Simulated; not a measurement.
## Scatterers in a linear Ge chain

Wanted: T(E), conductance and thermopower of the chain with each of a few defects.

Method: DFT RPBE, plane waves, PAW; relaxation of a chain's period, in the first sound run; inputs show where later runs differ.

## Step 1: Starting point

The cell holds 1 atom: 1 Ge. Its edges and angles: a = 7.500 Å, b = 7.500 Å, c = 2.232 Å, α = 90.0°, β = 90.0°, γ = 90.0°. Vacuum lies along a and b. The structure's axis is c.

## Step 2: The relaxed wire

Band widths follow the bond lengths, so the chain is relaxed first. The atoms and the third cell vector are free; the box across stays fixed as vacuum. Moments are seeded so that a magnetic state can form if it lies lower. A Fermi-Dirac smearing is set since the result may be a metal. The pressure printed is a third of the stress's trace over the whole box, vacuum included; only the stress along the axis is relaxed.

Contents of input.yaml:

```yaml
crystal:
  lattice:
    - [7.5, 0.0, 0.0]
    - [0.0, 7.5, 0.0]
    - [0.0, 0.0, 2.232]
  atoms:
    - { symbol: Ge, position: [0.5, 0.5, 0.0], spin: 0.3 }
magnetization:
  spin_polarized: true
kpoints:
  mp_grid: { grid: [1, 1, 36] }
scf:
  occupations: { method: fermi_dirac, width: 0.05 }
hamiltonian:
  xc: rpbe
relax:
  cell: { fix: [a, b, alpha, beta, gamma] }
  max_steps: 60
```

On the command line:

```sh
$ dft run input.yaml --threads 4 --pin off --max-ram 8192MiB --backend cpu --events-out ev --progress --plain --runs-dir out
```

Numbers of over 12 decimals in the logs are rounded to 6 here.

What it wrote:

```text
Engine: dft, x86_64-unknown-linux-gnu
Pseudopotentials: kind: paw
Pseudopotential: Ge, paw, valence charge 14, recommended cutoff 420 eV (normal), Ge.paw
Functional definition: RPBE
  parameter kappa = 0.804
  parameter beta = 0.066725
  exchange = rpbe_x(kappa = kappa, mu = beta*pi^2/3)
  correlation = pbe_c(beta = beta)
Crystal: 1 atoms, lattice volume = 125.550 Å³
Basis set: ecut = 420 eV, 2463 PW (Γ), exchange–correlation on 108×108×30 points (8 copies of the dense FFT grid, shifted against one another)
Bands: 12, of which v1, the nominal top of the filled ones, is band 7 counted from 1 (6 counted from 0)
Symmetry: 16 space group operations
Space group: P4/mmm (ITA 123), of the structure as read, at distance tolerance 5.0e-5 Å
Magnetic group: BNS 123.339 (UNI 999), of the structure as read, at distance tolerance 5.0e-5 Å
k-points: 19 of 36
Non-local potential: Ge, projectors of the file, l = 0: 2, l = 1: 2, l = 2: 3, l = 3: 1
PAW form: soft (Blöchl's): semilocal exchange-correlation on the pseudo side does not see the compensation charge
PAW frozen core: Ge, regenerated for the run's functional, and the local potential with it (the file was generated under x = pbe(κ = 0.804, μ = 0.219515), c = pbe(β = 0.066725))
PAW one-centre angular grid: Ge, 590 points (default); XC on 64 Gauss nodes
Initial density: superposition of atomic densities (neutral atoms: chi_scale 0, normalization atom)
Starting moments: Σ|m| = 0.3 μB on 1 of 1 site
Initial wavefunctions: pseudopotential atomic-orbital guess
Functional: x = rpbe, c = pbe(β = 0.066725)
iter 1 solved again at ethr=1.61e-3 eV; its pass at ethr=3.10e-3 eV (dr2=2.26e-1 eV) is discarded
SCF iter   1: F=—  HF=-4299.262210 eV  |F-HF|=—  |Δ(HF+E_count)|=         —  Δρ=1.38e-2 (↑1.31e-2 ↓1.38e-2)  dr2=2.30e-1  dr2_m=1.75e-1  M=0.041 μB ∫|m|=0.041 μB  β_m=0.30  ethr=1.61e-3  ⟨swp⟩=1.0  Hψ=3549  notcnv=0
preconditioner: auto → Resta (q_TF=auto, 1.893 Å⁻¹)  ε∞=1.4  [insulator: Δε(μ)=0.270 eV  Ē_g=10.523 eV  σ=0.050 eV  W_gap=0.69  n_scr=20 (ndim 8)  ℏωp=6.6 eV  f_vac=0.652  D(μ)=0.87/eV (n_scr^D=4)  ε∞_Penn≈1.4  vacuum switching on, ρ_ref=8.0e-3 e/Å³]
spin=Collinear: Resta preconditioning applied to the charge; magnetization (m = ρ↑ − ρ↓) channel mixes plain (no charge-response kernel on spin).
SCF iter   2: F=—  HF=-4299.221766 eV  |F-HF|=—  |Δ(HF+E_count)|=   4.04e-2  Δρ=9.62e-3 (↑9.20e-3 ↓9.62e-3)  dr2=9.06e-2  dr2_m=8.71e-2  M=0.037 μB ∫|m|=0.037 μB  β_m=0.30  ethr=1.61e-3  ⟨swp⟩=2.0  Hψ=618  notcnv=0
preconditioner: auto → LDOS  [metal: Δε(μ)=0.092 eV  Ē_g=10.369 eV  σ=0.050 eV  W_gap=0.38  n_scr=20 (ndim 8)  ℏωp=6.6 eV  f_vac=0.660  D(μ)=0.82/eV (n_scr^D=4)]
spin=Collinear: LDOS preconditioning applied to the charge; magnetization (m = ρ↑ − ρ↓) channel mixes plain (no charge-response kernel on spin).
SCF iter   3: F=—  HF=-4299.199353 eV  |F-HF|=—  |Δ(HF+E_count)|=   2.24e-2  Δρ=6.33e-3 (↑6.06e-3 ↓6.33e-3)  dr2=2.68e-3  dr2_m=4.34e-2  M=0.030 μB ∫|m|=0.030 μB  β_m=0.30  ethr=6.47e-4  ⟨swp⟩=2.6  Hψ=809  notcnv=0
SCF iter   4: F=—  HF=-4299.200458 eV  |F-HF|=—  |Δ(HF+E_count)|=   1.10e-3  Δρ=4.52e-3 (↑4.19e-3 ↓4.52e-3)  dr2=6.02e-4  dr2_m=2.16e-2  M=0.024 μB ∫|m|=0.024 μB  β_m=0.30  ethr=1.91e-5  ⟨swp⟩=2.6  Hψ=770  notcnv=0  defer=2
SCF iter   5: F=—  HF=-4299.201469 eV  |F-HF|=—  |Δ(HF+E_count)|=   1.01e-3  Δρ=3.13e-3 (↑2.98e-3 ↓3.13e-3)  dr2=3.64e-5  dr2_m=1.07e-2  M=0.020 μB ∫|m|=0.020 μB  β_m=0.30  ethr=4.30e-6  ⟨swp⟩=2.7  Hψ=710  notcnv=0  defer=2
SCF iter   6: F=—  HF=-4299.202083 eV  |F-HF|=—  |Δ(HF+E_count)|=   6.13e-4  Δρ=2.16e-3 (↑2.16e-3 ↓2.15e-3)  dr2=4.45e-6  dr2_m=5.35e-3  M=0.016 μB ∫|m|=0.016 μB  β_m=0.30  ethr=2.60e-7  ⟨swp⟩=2.0  Hψ=787  notcnv=0  defer=2
SCF iter   7: F=—  HF=-4299.202393 eV  |F-HF|=—  |Δ(HF+E_count)|=   3.10e-4  Δρ=1.53e-3 (↑1.53e-3 ↓1.51e-3)  dr2=6.65e-7  dr2_m=2.67e-3  M=0.013 μB ∫|m|=0.014 μB  β_m=0.30  ethr=3.18e-8  ⟨swp⟩=2.5  Hψ=781  notcnv=0  defer=2
Mixer restart at iter 7: flushing history
spin-set hold released at iteration 7 (site moments contracting): the magnetisation degrees of freedom join the quasi-Newton model from the next iteration; the mixer history was flushed
SCF iter   8: F=—  HF=-4299.202552 eV  |F-HF|=—  |Δ(HF+E_count)|=   1.59e-4  Δρ=1.08e-3 (↑1.08e-3 ↓1.07e-3)  dr2=3.50e-7  dr2_m=1.33e-3  M=0.011 μB ∫|m|=0.011 μB  β_m=0.65  ethr=4.75e-9  ⟨swp⟩=2.1  Hψ=716  notcnv=0  defer=2
SCF iter   9: F=—  HF=-4299.202758 eV  |F-HF|=—  |Δ(HF+E_count)|=   2.06e-4  Δρ=6.02e-5 (↑5.94e-5 ↓6.02e-5)  dr2=6.49e-8  dr2_m=4.10e-6  M=0.003 μB ∫|m|=0.004 μB  β_m=0.82  ethr=2.50e-9  ⟨swp⟩=3.0  Hψ=828  notcnv=0  defer=2
SCF iter  10: F=—  HF=-4299.202772 eV  |F-HF|=—  |Δ(HF+E_count)|=   1.36e-5  Δρ=3.19e-5 (↑3.19e-5 ↓2.94e-5)  dr2=2.90e-8  dr2_m=1.07e-6  M=0.002 μB ∫|m|=0.002 μB  β_m=0.91  ethr=4.63e-10  ⟨swp⟩=4.7  Hψ=1376  notcnv=0
SCF iter  11: F=—  HF=-4299.202775 eV  |F-HF|=—  |Δ(HF+E_count)|=   2.84e-6  Δρ=1.09e-5 (↑8.44e-6 ↓1.09e-5)  dr2=1.67e-7  dr2_m=4.42e-8  M=0.000 μB ∫|m|=0.000 μB  β_m=0.73  ethr=2.07e-10  ⟨swp⟩=4.4  Hψ=1368  notcnv=0
SCF iter  12: F=—  HF=-4299.202774 eV  |F-HF|=—  |Δ(HF+E_count)|=   1.60e-7  Δρ=2.19e-6 (↑2.19e-6 ↓2.16e-6)  dr2=4.18e-10  dr2_m=5.31e-9  M=0.000 μB ∫|m|=0.000 μB  β_m=0.87  ethr=2.07e-10  ⟨swp⟩=2.0  Hψ=1585  notcnv=0
SCF iter  13: F=-4299.202774 eV  HF=-4299.202774 eV  |F-HF|=1.00e-11  |Δ(HF+E_count)|=   1.50e-8  Δρ=8.27e-8 (↑4.60e-8 ↓8.27e-8)  dr2=5.60e-12  dr2_m=3.89e-12  M=0.000 μB ∫|m|=0.000 μB  ethr=2.98e-12  ⟨swp⟩=3.1  Hψ=1063  notcnv=0
WARN: the starting moments were not kept: the SCF closed with an absolute magnetisation of 2.1e-6 μB, where they sum to 0.3 μB in size (1 site). That is at most 0.1 of that sum. Measured as dr2_m measures the in/out step, that magnetisation stands 1.1e-12 eV from none, at or under the dr2_threshold of 1.0e-7 eV: it is no larger than a step whose dr2_m would equal this threshold. The system may hold no moment; this SC [...]
SCF 1 converged in 13 iterations: F = -4299.202774 eV  dr2 = 5.60e-12
  greatest PAW one-centre occupation: 0.998 electrons in one spin orbital (limit 2), on the Ge atom at site 0 (counted from 0), in its partial waves of l = 2
relax step   1: F+E_penalty+E_count = -4299.20277439 eV  Δ(F+E_penalty+E_count) = +0.000e0 eV  max|allowed force component| = 0.000e0 eV/Å  Δτ_max = 0.0000 Å  P = +1.526 GPa  Ω = 125.550 Å³  fix = [a, b, alpha, beta, gamma]  reactions: a +0.180, b +0.180 GPa  (13 SCF iters, dr2 threshold 1.00e-7 eV, accepted)
Crystal: 1 atoms, lattice volume = 129.467 Å³
[...]
SCF iter   2: F=—  HF=-4299.299278 eV  |F-HF|=—  |Δ(HF+E_count)|=   1.14e-2  Δρ=2.69e-4 (↑2.69e-4 ↓2.69e-4)  dr2=9.88e-6  dr2_m=7.78e-12  M=-0.000 μB ∫|m|=0.000 μB  β_m=0.36  ethr=4.97e-7  ⟨swp⟩=2.2  Hψ=729  notcnv=0
SCF iter   3: F=—  HF=-4299.311092 eV  |F-HF|=—  |Δ(HF+E_count)|=   1.18e-2  Δρ=1.49e-4 (↑1.49e-4 ↓1.49e-4)  dr2=7.89e-6  dr2_m=4.45e-12  M=-0.000 μB ∫|m|=0.000 μB  β_m=0.68  ethr=7.05e-8  ⟨swp⟩=2.4  Hψ=752  notcnv=0
SCF iter   4: F=—  HF=-4299.316601 eV  |F-HF|=—  |Δ(HF+E_count)|=   5.51e-3  Δρ=5.63e-5 (↑5.63e-5 ↓5.63e-5)  dr2=3.81e-6  dr2_m=1.53e-12  M=-0.000 μB ∫|m|=0.000 μB  β_m=0.63  ethr=5.63e-8  ⟨swp⟩=3.1  Hψ=957  notcnv=0
SCF iter   5: F=—  HF=-4299.316885 eV  |F-HF|=—  |Δ(HF+E_count)|=   2.84e-4  Δρ=1.36e-5 (↑1.36e-5 ↓1.36e-5)  dr2=2.62e-7  dr2_m=5.00e-13  M=-0.000 μB ∫|m|=0.000 μB  β_m=0.57  ethr=2.72e-8  ⟨swp⟩=3.2  Hψ=946  notcnv=0
SCF iter   6: F=—  HF=-4299.316895 eV  |F-HF|=—  |Δ(HF+E_count)|=   9.80e-6  Δρ=4.19e-6 (↑4.18e-6 ↓4.19e-6)  dr2=1.67e-7  dr2_m=2.48e-13  M=-0.000 μB ∫|m|=0.000 μB  β_m=0.78  ethr=1.87e-9  ⟨swp⟩=2.1  Hψ=541  notcnv=0
SCF iter   7: F=—  HF=-4299.316894 eV  |F-HF|=—  |Δ(HF+E_count)|=   9.41e-7  Δρ=7.09e-7 (↑7.09e-7 ↓7.04e-7)  dr2=6.45e-9  dr2_m=4.79e-14  M=-0.000 μB ∫|m|=0.000 μB  β_m=0.77  ethr=1.19e-9  ⟨swp⟩=2.0  Hψ=538  notcnv=0
SCF iter   8: F=—  HF=-4299.316894 eV  |F-HF|=—  |Δ(HF+E_count)|=   6.70e-8  Δρ=2.57e-7 (↑2.57e-7 ↓2.54e-7)  dr2=1.01e-9  dr2_m=1.87e-14  M=-0.000 μB ∫|m|=0.000 μB  β_m=0.88  ethr=4.61e-11  ⟨swp⟩=2.0  Hψ=538  notcnv=0
SCF iter   9: F=—  HF=-4299.316894 eV  |F-HF|=—  |Δ(HF+E_count)|=   1.85e-9  Δρ=3.31e-8 (↑3.31e-8 ↓3.19e-8)  dr2=1.81e-11  dr2_m=4.28e-15  M=-0.000 μB ∫|m|=0.000 μB  β_m=0.94  ethr=7.22e-12  ⟨swp⟩=2.0  Hψ=538  notcnv=0
SCF iter  10: F=—  HF=-4299.317058 eV  |F-HF|=—  |Δ(HF+E_count)|=   1.64e-4  Δρ=2.37e-6 (↑2.37e-6 ↓2.37e-6)  dr2=4.43e-8  dr2_m=1.18e-15  M=-0.000 μB ∫|m|=0.000 μB  β_m=0.94  ethr=1.00e-12  ⟨swp⟩=9.1  Hψ=2313  notcnv=0
SCF iter  11: F=—  HF=-4299.317058 eV  |F-HF|=—  |Δ(HF+E_count)|=  5.46e-11  Δρ=2.37e-6 (↑2.37e-6 ↓2.37e-6)  dr2=4.44e-8  dr2_m=1.88e-15  M=-0.000 μB ∫|m|=0.000 μB  β_m=0.59  ethr=1.00e-12  ⟨swp⟩=2.0  Hψ=576  notcnv=0
SCF iter  12: F=—  HF=-4299.317058 eV  |F-HF|=—  |Δ(HF+E_count)|=  4.24e-10  Δρ=2.37e-6 (↑2.37e-6 ↓2.37e-6)  dr2=4.44e-8  dr2_m=1.42e-15  M=-0.000 μB ∫|m|=0.000 μB  β_m=0.38  ethr=1.00e-12  ⟨swp⟩=1.0  Hψ=456  notcnv=0
SCF iter  13: F=—  HF=-4299.317058 eV  |F-HF|=—  |Δ(HF+E_count)|=   1.00e-9  Δρ=2.36e-6 (↑2.36e-6 ↓2.36e-6)  dr2=4.40e-8  dr2_m=3.14e-15  M=-0.000 μB ∫|m|=0.000 μB  β_m=0.23  ethr=1.00e-12  ⟨swp⟩=1.4  Hψ=488  notcnv=0
SCF iter  14: F=—  HF=-4299.317058 eV  |F-HF|=—  |Δ(HF+E_count)|=  3.17e-10  Δρ=2.36e-6 (↑2.36e-6 ↓2.36e-6)  dr2=4.42e-8  dr2_m=3.39e-15  M=-0.000 μB ∫|m|=0.000 μB  β_m=0.15  ethr=1.00e-12  ⟨swp⟩=1.0  Hψ=456  notcnv=0
SCF iter  15: F=—  HF=-4299.317058 eV  |F-HF|=—  |Δ(HF+E_count)|=   1.69e-9  Δρ=2.35e-6 (↑2.35e-6 ↓2.35e-6)  dr2=4.36e-8  dr2_m=4.64e-15  M=-0.000 μB ∫|m|=0.000 μB  β_m=0.08  ethr=1.00e-12  ⟨swp⟩=1.4  Hψ=488  notcnv=0
SCF iter  16: F=—  HF=-4299.317058 eV  |F-HF|=—  |Δ(HF+E_count)|=   1.22e-9  Δρ=2.35e-6 (↑2.34e-6 ↓2.35e-6)  dr2=4.34e-8  dr2_m=9.46e-15  M=-0.000 μB ∫|m|=0.000 μB  β_m=0.04  ethr=1.00e-12  ⟨swp⟩=1.6  Hψ=498  notcnv=0
SCF iter  17: F=—  HF=-4299.317058 eV  |F-HF|=—  |Δ(HF+E_count)|=   3.66e-9  Δρ=2.39e-6 (↑2.39e-6 ↓2.39e-6)  dr2=4.53e-8  dr2_m=4.66e-15  M=0.000 μB ∫|m|=0.000 μB  β_m=0.02  ethr=1.00e-12  ⟨swp⟩=2.0  Hψ=538  notcnv=0
SCF iter  18: F=—  HF=-4299.317058 eV  |F-HF|=—  |Δ(HF+E_count)|=   2.10e-7  Δρ=2.33e-6 (↑2.31e-6 ↓2.33e-6)  dr2=1.32e-9  dr2_m=4.06e-11  M=-0.000 μB ∫|m|=0.000 μB  β_m=0.36  ethr=1.00e-12  ⟨swp⟩=3.3  Hψ=830  notcnv=0
SCF iter  19: F=—  HF=-4299.317058 eV  |F-HF|=—  |Δ(HF+E_count)|=   1.25e-7  Δρ=1.49e-6 (↑1.47e-6 ↓1.49e-6)  dr2=5.69e-10  dr2_m=2.75e-11  M=-0.000 μB ∫|m|=0.000 μB  β_m=0.60  ethr=1.00e-12  ⟨swp⟩=2.2  Hψ=742  notcnv=0
SCF iter  20: F=—  HF=-4299.317058 eV  |F-HF|=—  |Δ(HF+E_count)|=   1.81e-7  Δρ=2.93e-7 (↑2.79e-7 ↓2.93e-7)  dr2=2.59e-11  dr2_m=9.76e-12  M=-0.000 μB ∫|m|=0.000 μB  β_m=0.64  ethr=1.00e-12  ⟨swp⟩=3.0  Hψ=650  notcnv=0
SCF iter  21: F=-4299.317058 eV  HF=-4299.317058 eV  |F-HF|=2.51e-10  |Δ(HF+E_count)|=   7.22e-8  Δρ=5.93e-8 (↑5.42e-8 ↓5.93e-8)  dr2=2.04e-12  dr2_m=3.28e-12  M=-0.000 μB ∫|m|=0.000 μB  ethr=1.00e-12  ⟨swp⟩=3.9  Hψ=1849  notcnv=0
the starting moments were not kept: the SCF closed with an absolute magnetisation of 6.4e-6 μB, where they sum to 0.3 μB in size (1 site). That is at most 0.1 of that sum. Measured as dr2_m measures the in/out step, that magnetisation stands 3.8e-12 eV from none, at or under the dr2_threshold of 1.0e-11 eV: it is no larger than a step whose dr2_m would equal this threshold.
SCF 7 converged in 21 iterations: F = -4299.317058 eV  dr2 = 2.04e-12
relax step   7: F+E_penalty+E_count = -4299.31705802 eV  Δ(F+E_penalty+E_count) = -4.656e-4 eV  max|allowed force component| = 0.000e0 eV/Å  Δτ_max = 0.0000 Å  P = +0.130 GPa  Ω = 133.543 Å³  fix = [a, b, alpha, beta, gamma]  reactions: a +0.184, b +0.184 GPa  stress off target by 2.30e-2 GPa on what of the cell is left free  SCF on the basis re-selected at this cell (its energy is not comparable with the rows above)  (21 SCF iters)
basis re-selected at this cell: Δ(F+E_penalty+E_count) = -4.656e-4 eV, ΔP = +0.006 GPa vs the last step (what re-selecting the basis moved, of the pressure what is left beyond the Pulay correction that the steps carried, after the strain that the cell walked since its last selection, with what the two solves' SCF thresholds leave and, on support functions, any second-order correction that the steps lacked; it is no measure of the basis error at this ecutwfc). The dense FFT grid was sized anew with the basis: this SCF ran on 54×54×16 points, the steps before it on 54×54×15, so part of this shift can come from that change (see relax.cell in the input reference). [rest of the remark cut]
SCF converged after 21 iterations
Magnetization: -0.0000 μB (7.0000 up, 7.0000 down)
Absolute magnetization: 0.0000 μB (∫|ρ↑−ρ↓|, with the PAW one-centre terms)
Spin contamination: 0.0000 ħ² per cell (⟨S²⟩ above its minimum at these occupations)
Per-site moments (μB) at R_I (Å): [(-1.536730016317633e-6, 0.979316)]
Free energy (F): -4299.317058 eV
Harris-Foulkes:  -4299.317058 eV  (|F-HF|=2.51e-10)
Internal energy: -4299.309474 eV  (E = F + TS)
E sigma→0 (E₀):  -4299.313266 eV
Entropy (-TS):   -0.007584 eV (-7.584 meV/atom)
Fermi energy:    -2.545038 eV
--- Per-component energies (eV) ---
  E_band       = -296.757116
  E_kinetic    = 108.656103
  E_local      = -4343.782623  (includes V_loc(G=0)·N_el)
  E_nonlocal   = 414.968162
  E_hartree    = 1945.364739
  E_xc         = -73.992339
  E_vxc        = -61.868824  (∫ρ·V_xc dr)
  E_paw        = -2022.019801  (= ΣΔE_a)
  E_vpaw       = -305.459773  (= ΣTr[D̂ρ^β])
  E_aug_tail   = 0.000304  (compensation charges beyond the density's cutoff)
  E_ewald      = -328.322111
  E_core_change = -0.181906  (= ΣΔE_core)
  E_smearing   = -0.007584  (= −TS)
  E_closure    = 0.000000  (closes the sum)
  Σ components = -4299.317058   (vs F -4299.317058, Δ=0.00e0)
--- Forces (eV/Å), atoms counted from 1 ---
  atom   1  Ge     0.00000000     0.00000000     0.00000000
  max |Σ_I F_I| component: 1.01e-28 eV/Å
--- Stress (GPa, compression-positive) ---
        0.183727       0.000000       0.000000
        0.000000       0.183727       0.000000
        0.000000       0.000000       0.023029
  P = ⅓ Tr σ = 0.1302 GPa (1.302 kbar)
--- Relaxed structure (6 steps of the walk, 6 accepted, 1 SCFs on fresh bases) ---
  F+E_penalty+E_count = -4299.31705802 eV   max|allowed force component| = 0.000e0 eV/Å   (the final SCF, on the basis selected at the relaxed cell)
  cell:  # Å, volume = 133.5430 Å³
    - [7.5, 0.0, 0.0]
    - [0.0, 7.5, 0.0]
    - [0.0, 0.0, 2.374099]
  atoms:
    - { symbol: Ge, position: [0.5, 0.5, 0.0] }
```

It took 5.9 s on 4 threads of Intel Xeon Platinum 8559C (Emerald Rapids), shared host; peak memory 0.46 GiB; 19 s of CPU time.

The steps of the relaxation:

| step | energy less that of the first step (eV) | largest force component (eV/Å) | pressure (GPa) | volume (Å³) |
| --- | --- | --- | --- | --- |
| 1 | 0.0000 | 0.0000 | 1.53 | 125.55 |
| 2 | -0.0846 | 0.0000 | 0.94 | 129.47 |
| 3 | -0.1119 | 0.0000 | 0.00 | 134.92 |
| 4 | -0.1133 | 0.0000 | 0.05 | 134.18 |
| 5 | -0.1134 | 0.0000 | 0.20 | 133.04 |
| 6 | -0.1138 | 0.0000 | 0.12 | 133.54 |
| 7* | -0.1143 | 0.0000 | 0.13 | 133.54 |

Relaxation steps marked * repeat the geometry before them on a plane-wave basis chosen anew for their cell, so energy and pressure can jump there.

| cell as run | before | after | change |
| --- | --- | --- | --- |
| c (Å) | 2.232 | 2.374 | +6.4 % |

Final coordinates:

```
Ge
1.0
     7.50000    0.00000    0.00000
     0.00000    7.50000    0.00000
     0.00000    0.00000    2.37410
Ge
1
Direct
  0.50000 0.50000 0.00000
```

Numbers from this step:

```yaml
energy_at_zero_smearing: -4299.3133 eV
cell_length_along_the_wire: 2.374 Å
```

The cell's length comes to 2.374 Å with no moment.

(Continued in part 2 of 6.)

[Logs are printed without paths, hosts, clocks, repeated set-up lines and the standing remarks that a program may print on its own settings, such as how far it seeks lower states.]

[Hosts, paths, dates, database ids (printed as entryN), source tags and the programs' standing remarks are cut or masked in the printed files.]
